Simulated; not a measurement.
# Simulated STM of Pt(111)-(2x2)-Br, fcc site

Aim: Tersoff-Hamann images and vacuum spectra of Pt(111)-(2x2)-Br, fcc site.

Main program and level: unnamed code; plane-wave DFT, PBE, built-in PAW, in the first sound run; inputs show where later runs differ.

## Step 1: Set-up

The cell holds 17 atoms: 16 Pt and 1 Br. Its edges and angles: a = 5.544 Å, b = 5.544 Å, c = 25.852 Å, α = 90.0°, β = 90.0°, γ = 60.0°. Vacuum lies along c.

## Step 2: Relaxing the slab

The structure is relaxed first, because levels and dipoles at a surface follow the positions of the outer atoms.

The input, input.yaml:

```yaml
crystal:
  lattice:
    - [5.5437171645, 0.0, 0.0]
    - [2.7718585823, 4.8009998959, 0.0]
    - [0.0, 0.0, 25.8523260865]
  atoms:
    - { symbol: Pt, position: [0.0, 0.0, 0.3287905302] }
    - { symbol: Pt, position: [0.0, 0.5, 0.3287905302] }
    - { symbol: Pt, position: [0.5, 0.0, 0.3287905302] }
    - { symbol: Pt, position: [0.5, 0.5, 0.3287905302] }
    - { symbol: Pt, position: [0.16666667, 0.16666667, 0.4163344149] }
    - { symbol: Pt, position: [0.16666667, 0.66666667, 0.4163344149] }
    - { symbol: Pt, position: [0.66666667, 0.16666667, 0.4163344149] }
    - { symbol: Pt, position: [0.66666667, 0.66666667, 0.4163344149] }
    - { symbol: Pt, position: [0.33333333, 0.33333333, 0.5038782996] }
    - { symbol: Pt, position: [0.33333333, 0.83333333, 0.5038782996] }
    - { symbol: Pt, position: [0.83333333, 0.33333333, 0.5038782996] }
    - { symbol: Pt, position: [0.83333333, 0.83333333, 0.5038782996] }
    - { symbol: Pt, position: [0.0, 0.0, 0.5914221844] }
    - { symbol: Pt, position: [0.0, 0.5, 0.5914221844] }
    - { symbol: Pt, position: [0.5, 0.0, 0.5914221844] }
    - { symbol: Pt, position: [0.5, 0.5, 0.5914221844] }
    - { symbol: Br, position: [0.1666666667, 0.1666666667, 0.6712094698] }
kpoints:
  mp_grid: { grid: [6, 6, 1] }
hamiltonian:
  xc: pbe
scf:
  occupations: { method: fermi_dirac, width: 0.1 }
  convergence: { dr2_threshold: 1.0e-08 }
efield:
  axis: 3
  dipole_correction: true
  ramp_position: 0.97
  ramp_width: 0.06
relax:
  f_tol: 0.015
  max_steps: 90
  constraints: [{ sites: [0, 1, 2, 3, 4, 5, 6, 7] }]
output:
  write_potential: true
  write_density: true
  volumetric_format: npy
```

On the command line:

```bash
$ dft run input.yaml --threads 4 --pin off --max-ram 12288MiB --backend cpu --events-out ev --progress --plain --runs-dir out
```

Numbers of over 12 decimals in the logs are rounded to 6 here.

What it wrote:

```text
Engine: dft, x86_64-unknown-linux-gnu
Pseudopotentials: kind: paw
Pseudopotential: Pt, paw, valence charge 18, recommended cutoff 420 eV (normal), Pt.paw
Pseudopotential: Br, paw, valence charge 7, recommended cutoff 420 eV (normal), Br.paw
Functional definition: PBE
  parameter kappa = 0.804
  parameter beta = 0.066725
  exchange = pbe_x(kappa = kappa, mu = beta*pi^2/3)
  correlation = pbe_c(beta = beta)
Crystal: 17 atoms, lattice volume = 688.070 Å³
Basis set: ecut = 420 eV, 13479 PW (Γ), exchange–correlation on 80×80×360 points (8 copies of the dense FFT grid, shifted against one another)
Bands: 177, of which v1, the nominal top of the filled ones, is band 148 counted from 1 (147 counted from 0)
Symmetry: 6 space group operations
Space group: P3m1 (ITA 156), of the structure as read, at distance tolerance 8.8e-5 Å
k-points: 7 of 36 (time reversal used)
Non-local potential: Pt, projectors of the file, l = 0: 3, l = 1: 2, l = 2: 2, l = 3: 1
Non-local potential: Br, projectors of the file, l = 0: 2, l = 1: 2, l = 2: 2
PAW form: soft (Blöchl's): semilocal exchange-correlation on the pseudo side does not see the compensation charge
PAW one-centre angular grid: Pt, 590 points (default); XC on 64 Gauss nodes
PAW one-centre angular grid: Br, 110 points (default); XC on 64 Gauss nodes
Initial density: superposition of atomic densities (neutral atoms: chi_scale 0, normalization atom), corrected by the library's trained network
Initial wavefunctions: pseudopotential atomic-orbital guess
Functional: x = pbe(κ = 0.804, μ = 0.219515), c = pbe(β = 0.066725)
SCF iter   1: F=—  HF=-203148.056197 eV  |F-HF|=—  |Δ(HF+E_count)|=         —  Δρ=9.26e-3  dr2=1.02e1  ethr=1.77e-3  p=0.056 e·Å  D=1.48e-2 V/Å  ΔV_dip=-0.38 eV  dr2_dipole=4.12e0  V_vac-E_F(+/−)=4.77/5.15 eV  ⟨swp⟩=7.0  Hψ=5206  notcnv=0  defer=59
efield: sawtooth ramp at fractional position 0.9700 (set: `efield.ramp_position`, or a place that a band, a saddle search or an elastic batch's reference lends), width 0.0600; the density the first Hamiltonian is built on has a dipole p = 0.056 e·Å; the dipole correction subtracts the counter field D = 1.48e-2 V/Å, which shifts the + side's vacuum level by -0.38 eV against the − side's; the planar-averaged density in the ramp window peaks in size at 1.0e-5 e/Å³
preconditioner: auto → LDOS  [metal: Δε(μ)=0.034 eV  Ē_g=7.455 eV  σ=0.100 eV  W_gap=0.08  n_scr=150 (ndim 8)  ℏωp=18.3 eV  f_vac=0.572  D(μ)=27.84/eV (n_scr^D=244)  β→1.0]
SCF iter   2: F=—  HF=-203147.970709 eV  |F-HF|=—  |Δ(HF+E_count)|=   8.55e-2  Δρ=3.31e-3  dr2=2.50e-1  ethr=1.77e-3  p=0.115 e·Å  D=3.02e-2 V/Å  ΔV_dip=-0.78 eV  dr2_dipole=6.05e-2  V_vac-E_F(+/−)=4.90/5.68 eV  ⟨swp⟩=2.0  Hψ=1437  notcnv=0  defer=88
SCF iter   3: F=—  HF=-203147.969067 eV  |F-HF|=—  |Δ(HF+E_count)|=   1.64e-3  Δρ=2.16e-3  dr2=9.93e-2  ethr=8.48e-5  p=0.106 e·Å  D=2.80e-2 V/Å  ΔV_dip=-0.72 eV  dr2_dipole=1.07e-2  V_vac-E_F(+/−)=4.89/5.61 eV  ⟨swp⟩=3.3  Hψ=2353  notcnv=0  defer=89
SCF iter   4: F=—  HF=-203147.953907 eV  |F-HF|=—  |Δ(HF+E_count)|=   1.52e-2  Δρ=5.30e-4  dr2=6.13e-3  ethr=3.37e-5  p=0.114 e·Å  D=3.00e-2 V/Å  ΔV_dip=-0.78 eV  dr2_dipole=8.01e-6  V_vac-E_F(+/−)=4.91/5.69 eV  ⟨swp⟩=2.1  Hψ=1756  notcnv=0  defer=89
SCF iter   5: F=—  HF=-203147.952931 eV  |F-HF|=—  |Δ(HF+E_count)|=   9.75e-4  Δρ=2.41e-4  dr2=1.29e-3  ethr=2.08e-6  p=0.113 e·Å  D=2.97e-2 V/Å  ΔV_dip=-0.77 eV  dr2_dipole=3.21e-5  V_vac-E_F(+/−)=4.92/5.68 eV  ⟨swp⟩=2.9  Hψ=1961  notcnv=0  defer=89
SCF iter   6: F=—  HF=-203147.952946 eV  |F-HF|=—  |Δ(HF+E_count)|=   1.42e-5  Δρ=1.12e-4  dr2=4.32e-4  ethr=4.36e-7  p=0.112 e·Å  D=2.95e-2 V/Å  ΔV_dip=-0.76 eV  dr2_dipole=1.95e-7  V_vac-E_F(+/−)=4.92/5.68 eV  ⟨swp⟩=1.7  Hψ=1511  notcnv=0  defer=89
SCF iter   7: F=—  HF=-203147.952892 eV  |F-HF|=—  |Δ(HF+E_count)|=   5.40e-5  Δρ=5.99e-5  dr2=6.60e-5  ethr=1.46e-7  p=0.112 e·Å  D=2.94e-2 V/Å  ΔV_dip=-0.76 eV  dr2_dipole=1.01e-6  V_vac-E_F(+/−)=4.92/5.68 eV  ⟨swp⟩=1.7  Hψ=1317  notcnv=0  defer=89
SCF iter   8: F=—  HF=-203147.952904 eV  |F-HF|=—  |Δ(HF+E_count)|=   1.29e-5  Δρ=1.86e-5  dr2=9.72e-6  ethr=2.24e-8  p=0.112 e·Å  D=2.93e-2 V/Å  ΔV_dip=-0.76 eV  dr2_dipole=1.17e-6  V_vac-E_F(+/−)=4.93/5.69 eV  ⟨swp⟩=2.0  Hψ=1634  notcnv=0  defer=89
SCF iter   9: F=—  HF=-203147.953290 eV  |F-HF|=—  |Δ(HF+E_count)|=   3.86e-4  Δρ=9.43e-6  dr2=2.41e-6  ethr=3.30e-9  p=0.111 e·Å  D=2.93e-2 V/Å  ΔV_dip=-0.76 eV  dr2_dipole=9.29e-8  V_vac-E_F(+/−)=4.93/5.69 eV  ⟨swp⟩=1.9  Hψ=1496  notcnv=0  defer=88
SCF iter  10: F=—  HF=-203147.953291 eV  |F-HF|=—  |Δ(HF+E_count)|=   4.10e-7  Δρ=3.55e-6  dr2=2.77e-7  ethr=8.17e-10  p=0.111 e·Å  D=2.93e-2 V/Å  ΔV_dip=-0.76 eV  dr2_dipole=6.33e-9  V_vac-E_F(+/−)=4.93/5.69 eV  ⟨swp⟩=2.0  Hψ=1503  notcnv=0  defer=88
SCF iter  11: F=—  HF=-203147.953291 eV  |F-HF|=—  |Δ(HF+E_count)|=   1.43e-7  Δρ=1.35e-6  dr2=3.14e-8  ethr=9.39e-11  p=0.111 e·Å  D=2.93e-2 V/Å  ΔV_dip=-0.76 eV  dr2_dipole=9.89e-11  V_vac-E_F(+/−)=4.93/5.69 eV  ⟨swp⟩=2.1  Hψ=1839  notcnv=0  defer=88
SCF iter  12: F=-203147.953291 eV  HF=-203147.953291 eV  |F-HF|=8.76e-9  |Δ(HF+E_count)|=   3.57e-8  Δρ=6.05e-7  dr2=6.15e-9  ethr=3.39e-12  p=0.111 e·Å  D=2.93e-2 V/Å  ΔV_dip=-0.76 eV  dr2_dipole=1.47e-10  V_vac-E_F(+/−)=4.93/5.68 eV  ⟨swp⟩=10.0  Hψ=8689  notcnv=0
SCF 1 converged in 12 iterations: F = -203147.953291 eV  dr2 = 6.15e-9
  greatest PAW one-centre occupation: 1.000 electrons in one spin orbital (limit 2), on the Pt atom at site 11 (counted from 0), in its partial waves of l = 0
relax step   1: F+E_penalty+E_count = -203147.95329104 eV  Δ(F+E_penalty+E_count) = +0.000e0 eV  max|allowed force component| = 8.044e-1 eV/Å  Δτ_max = 0.0000 Å  (12 SCF iters, accepted)
Initial density: handed on by an earlier stage of this run
Initial wavefunctions: those handed on with the density
iter 1 solved again at ethr=3.36e-4 eV; its pass at ethr=3.10e-3 eV (dr2=9.92e-1 eV) is discarded
SCF iter   1: F=—  HF=-203148.162411 eV  |F-HF|=—  |Δ(HF+E_count)|=         —  Δρ=1.04e-2  dr2=1.08e0  ethr=3.36e-4  p=0.111 e·Å  D=2.93e-2 V/Å  ΔV_dip=-0.76 eV  dr2_dipole=3.82e-1  V_vac-E_F(+/−)=4.96/5.72 eV  ⟨swp⟩=1.9  Hψ=4717  notcnv=0  defer=87
[...]
efield: sawtooth ramp at fractional position 0.9700 (set: `efield.ramp_position`, or a place that a band, a saddle search or an elastic batch's reference lends), width 0.0600; the density the first Hamiltonian is built on has a dipole p = 0.099 e·Å; the dipole correction subtracts the counter field D = 2.61e-2 V/Å, which shifts the + side's vacuum level by -0.67 eV against the − side's; the planar-averaged density in the ramp window peaks in size at 1.8e-6 e/Å³
preconditioner: auto → LDOS  [metal: Δε(μ)=0.040 eV  Ē_g=7.414 eV  σ=0.100 eV  W_gap=0.10  n_scr=150 (ndim 8)  ℏωp=18.3 eV  f_vac=0.567  D(μ)=28.88/eV (n_scr^D=256)  β→1.0]
SCF iter   2: F=—  HF=-203148.137407 eV  |F-HF|=—  |Δ(HF+E_count)|=   1.44e-4  Δρ=1.51e-4  dr2=4.93e-4  ethr=1.10e-6  p=0.099 e·Å  D=2.60e-2 V/Å  ΔV_dip=-0.67 eV  dr2_dipole=8.85e-5  V_vac-E_F(+/−)=5.03/5.70 eV  ⟨swp⟩=2.1  Hψ=1983  notcnv=0  defer=91
SCF iter   3: F=—  HF=-203148.137425 eV  |F-HF|=—  |Δ(HF+E_count)|=   1.78e-5  Δρ=1.37e-4  dr2=2.79e-4  ethr=1.67e-7  p=0.099 e·Å  D=2.59e-2 V/Å  ΔV_dip=-0.67 eV  dr2_dipole=2.34e-7  V_vac-E_F(+/−)=5.03/5.70 eV  ⟨swp⟩=3.0  Hψ=2213  notcnv=0  defer=91
SCF iter   4: F=—  HF=-203148.137359 eV  |F-HF|=—  |Δ(HF+E_count)|=   6.56e-5  Δρ=3.29e-5  dr2=2.12e-5  ethr=9.45e-8  p=0.099 e·Å  D=2.60e-2 V/Å  ΔV_dip=-0.67 eV  dr2_dipole=1.06e-6  V_vac-E_F(+/−)=5.03/5.70 eV  ⟨swp⟩=3.0  Hψ=2254  notcnv=0  defer=91
SCF iter   5: F=—  HF=-203148.137667 eV  |F-HF|=—  |Δ(HF+E_count)|=   3.09e-4  Δρ=1.49e-5  dr2=3.88e-6  ethr=7.19e-9  p=0.099 e·Å  D=2.60e-2 V/Å  ΔV_dip=-0.67 eV  dr2_dipole=8.16e-8  V_vac-E_F(+/−)=5.03/5.70 eV  ⟨swp⟩=3.0  Hψ=2093  notcnv=0  defer=91
SCF iter   6: F=—  HF=-203148.137669 eV  |F-HF|=—  |Δ(HF+E_count)|=   1.35e-6  Δρ=6.19e-6  dr2=6.85e-7  ethr=1.32e-9  p=0.099 e·Å  D=2.60e-2 V/Å  ΔV_dip=-0.67 eV  dr2_dipole=2.20e-8  V_vac-E_F(+/−)=5.03/5.70 eV  ⟨swp⟩=2.1  Hψ=1707  notcnv=0  defer=91
SCF iter   7: F=—  HF=-203148.137669 eV  |F-HF|=—  |Δ(HF+E_count)|=   1.79e-7  Δρ=3.11e-6  dr2=2.25e-7  ethr=2.32e-10  p=0.099 e·Å  D=2.60e-2 V/Å  ΔV_dip=-0.67 eV  dr2_dipole=7.19e-9  V_vac-E_F(+/−)=5.03/5.70 eV  ⟨swp⟩=2.0  Hψ=1612  notcnv=0  defer=91
SCF iter   8: F=—  HF=-203148.137669 eV  |F-HF|=—  |Δ(HF+E_count)|=   4.78e-8  Δρ=1.33e-6  dr2=2.37e-8  ethr=7.64e-11  p=0.099 e·Å  D=2.60e-2 V/Å  ΔV_dip=-0.67 eV  dr2_dipole=1.92e-10  V_vac-E_F(+/−)=5.03/5.70 eV  ⟨swp⟩=2.0  Hψ=1675  notcnv=0  defer=91
SCF iter   9: F=-203148.137669 eV  HF=-203148.137669 eV  |F-HF|=1.53e-8  |Δ(HF+E_count)|=   9.90e-9  Δρ=6.86e-7  dr2=6.25e-9  ethr=3.39e-12  p=0.099 e·Å  D=2.60e-2 V/Å  ΔV_dip=-0.67 eV  dr2_dipole=1.06e-10  V_vac-E_F(+/−)=5.03/5.70 eV  ⟨swp⟩=9.1  Hψ=8129  notcnv=0
SCF 4 converged in 9 iterations: F = -203148.137669 eV  dr2 = 6.25e-9
relax step   4: F+E_penalty+E_count = -203148.13766910 eV  Δ(F+E_penalty+E_count) = -6.573e-4 eV  max|allowed force component| = 6.083e-3 eV/Å  Δτ_max = 0.0114 Å  (9 SCF iters, accepted)
NSCF: frozen V_eff on 7 k-points
the band table was solved once a step of the walk had ended and its energy, with any forces and stress, was formed, with the checks that follow a solve (5961 applications of the Hamiltonian). They found nothing against the state; the energy, forces and stress were not computed again (output.eigenvalues in the input reference)
WARN: The output density's exchange-correlation potential varies sharply where the density is thin. Do not read a vacuum level from v_tot or v_xc, or from such a field of the output density. On a cell that repeats whose density bears no net charge and no dipole along the vacuum's axis use v_es (v_loc + v_h of the components); under efield.dipole_correction with no amplitude use v_es + v_field, which holds any externa [...]
SCF converged after 9 iterations
Free energy (F): -203148.137669 eV
Harris-Foulkes:  -203148.137669 eV  (|F-HF|=1.53e-8)
Internal energy: -203147.214980 eV  (E = F + TS)
E sigma→0 (E₀):  -203147.676325 eV
Entropy (-TS):   -0.922689 eV (-54.276 meV/atom)
Fermi energy:    5.090625 eV
Dipole field:    D = 0.025973 V/Å  (p = 0.098764 e·Å, saw-weighted, corrected)
Work function:   Φ+ = 5.0282 eV   Φ− = 5.6996 eV
Levels:          The Fermi level and band energies are counted from a zero that moves with the ramp; work functions are not
--- Per-component energies (eV) ---
  E_band       = -7251.357280
  E_kinetic    = 10323.416960
  E_local      = -542263.514880  (includes V_loc(G=0)·N_el)
  E_nonlocal   = 3271.096588
  E_hartree    = 265487.874520
  E_xc         = -4443.694312
  E_vxc        = -4936.186445  (∫ρ·V_xc dr)
  E_paw        = -153511.450034  (= ΣΔE_a)
  E_vpaw       = -4628.446867  (= ΣTr[D̂ρ^β])
  E_aug_tail   = 0.003197  (compensation charges beyond the density's cutoff)
  E_efield     = 0.001283  (sawtooth field / dipole correction)
  E_vefield    = 6.544806  (∫n·V_field dr)
  E_ewald      = 217989.051697
  E_smearing   = -0.922689  (= −TS)
  E_closure    = 0.000000  (closes the sum)
  Σ components = -203148.137669   (vs F -203148.137669, Δ=0.00e0)
--- Forces (eV/Å), atoms counted from 1 ---
  atom   1  Pt     0.00864572     0.00499161    -0.45324496
  atom   2  Pt    -0.00000000    -0.00998322    -0.45324496
  atom   3  Pt    -0.00864572     0.00499161    -0.45324496
  atom   4  Pt    -0.00000000     0.00000000    -0.70581642
  atom   5  Pt     0.00000000     0.00000000     0.45001828
  atom   6  Pt    -0.08985096     0.05187548     0.53977668
  atom   7  Pt    -0.00000000    -0.10375095     0.53977668
  atom   8  Pt     0.08985096     0.05187548     0.53977668
  atom   9  Pt     0.00108428     0.00062601     0.00081260
  atom  10  Pt    -0.00000000    -0.00125201     0.00081260
  atom  11  Pt    -0.00108428     0.00062601     0.00081260
  atom  12  Pt     0.00000000     0.00000000    -0.00425680
  atom  13  Pt    -0.00289626    -0.00167215    -0.00212792
  atom  14  Pt     0.00000000     0.00334431    -0.00212792
  atom  15  Pt     0.00289626    -0.00167215    -0.00212792
  atom  16  Pt     0.00000000     0.00000000     0.00608289
  atom  17  Br     0.00000000    -0.00000000    -0.00168422
  max |Σ_I F_I| component: 7.07e-6 eV/Å
--- Band table (eV; the first three rows and the last of 7) ---
  k-point 0: bands = [... 144 lower, 5.3820, 5.4118, 5.5606, 5.5911, 5.5911, 5.6873, 5.7005, 5.7005, ... 25 higher]
  k-point 1: bands = [... 144 lower, 5.1002, 5.1602, 5.2006, 5.2132, 5.2986, 5.4105, 5.4113, 5.4361, ... 25 higher]
  k-point 2: bands = [... 144 lower, 4.7951, 4.9174, 5.0400, 5.0562, 5.1162, 5.1655, 5.3349, 5.4006, ... 25 higher]
  k-point 6: bands = [... 144 lower, 4.6595, 4.6865, 4.6951, 4.7479, 4.7761, 4.7797, 4.8294, 4.9029, ... 25 higher]
--- Relaxed structure (4 steps of the walk, 4 accepted, 0 SCFs on fresh bases) ---
  F+E_penalty+E_count = -203148.13766910 eV   max|allowed force component| = 6.083e-3 eV/Å
  atoms:
    - { symbol: Pt, position: [-1.7959490104491815e-17, -1.7959490104491818e-17, 0.328791] }
    - { symbol: Pt, position: [0.0, 0.500000, 0.328791] }
    - { symbol: Pt, position: [0.500000, -1.7959490104087922e-17, 0.328791] }
    - { symbol: Pt, position: [0.500000, 0.500000, 0.328791] }
    - { symbol: Pt, position: [0.166667, 0.166667, 0.416334] }
    - { symbol: Pt, position: [0.166667, 0.666667, 0.416334] }
    - { symbol: Pt, position: [0.666667, 0.166667, 0.416334] }
    - { symbol: Pt, position: [0.666667, 0.666667, 0.416334] }
    - { symbol: Pt, position: [0.332791, 0.332791, 0.504791] }
    - { symbol: Pt, position: [0.332791, 0.834418, 0.504791] }
    - { symbol: Pt, position: [0.834418, 0.332791, 0.504791] }
    - { symbol: Pt, position: [0.833333, 0.833333, 0.509474] }
    - { symbol: Pt, position: [-0.00274247, -0.00274247, 0.597257] }
    - { symbol: Pt, position: [-0.00274247, 0.505485, 0.597257] }
    - { symbol: Pt, position: [0.505485, -0.00274247, 0.597257] }
    - { symbol: Pt, position: [0.500000, 0.500000, 0.593297] }
    - { symbol: Br, position: [0.166667, 0.166667, 0.678196] }
```

Run time: 72 s. Hardware: 4 threads of Intel Xeon Platinum 8488C (Sapphire Rapids), shared host; peak memory 2.7 GiB.

This run has no spin polarisation although its electron count is odd.

Step by step:

```csv
step,energy less that of the first step (eV),largest force component (eV/Å)
1,0.0000,0.8044
2,-0.1451,0.6183
3,-0.1837,0.0488
4,-0.1844,0.0061
```

Forces are held to the 6 operations that the run works with; a distortion that breaks them can't arise in this run.

The atoms that moved most (Å):

```csv
atom,dx,dy,dz,length
Br17,0.000,0.000,0.181,0.181
Pt13,-0.023,-0.013,0.151,0.153
Pt15,0.023,-0.013,0.151,0.153
Pt14,0.000,0.026,0.151,0.153
Pt12,0.000,0.000,0.145,0.145
Pt16,0.000,0.000,0.048,0.048
Pt10,0.000,0.005,0.024,0.024
Pt11,0.005,-0.003,0.024,0.024
```

This step gave:

* energy at zero smearing: -203147.6763 eV
* work function, upper face: 5.028 eV
* work function, lower face: 5.700 eV
* dipole along the normal: 0.09876 e·Å
* step between the vacuum levels: -0.6715 eV

The relaxation took 4 steps and lowered the energy by 0.18 eV; the largest force on the free atoms ends at 0.0061 eV/Å.

The work function of the upper face is 5.03 eV.

[end of part 1 of 3]

[Logs are printed without paths, hosts, clocks, repeated set-up lines and the standing remarks that a program may print on its own settings, such as how far it seeks lower states.]

[Hosts, paths, dates, database ids (printed as entryN), source tags and the programs' standing remarks are cut or masked in the printed files.]
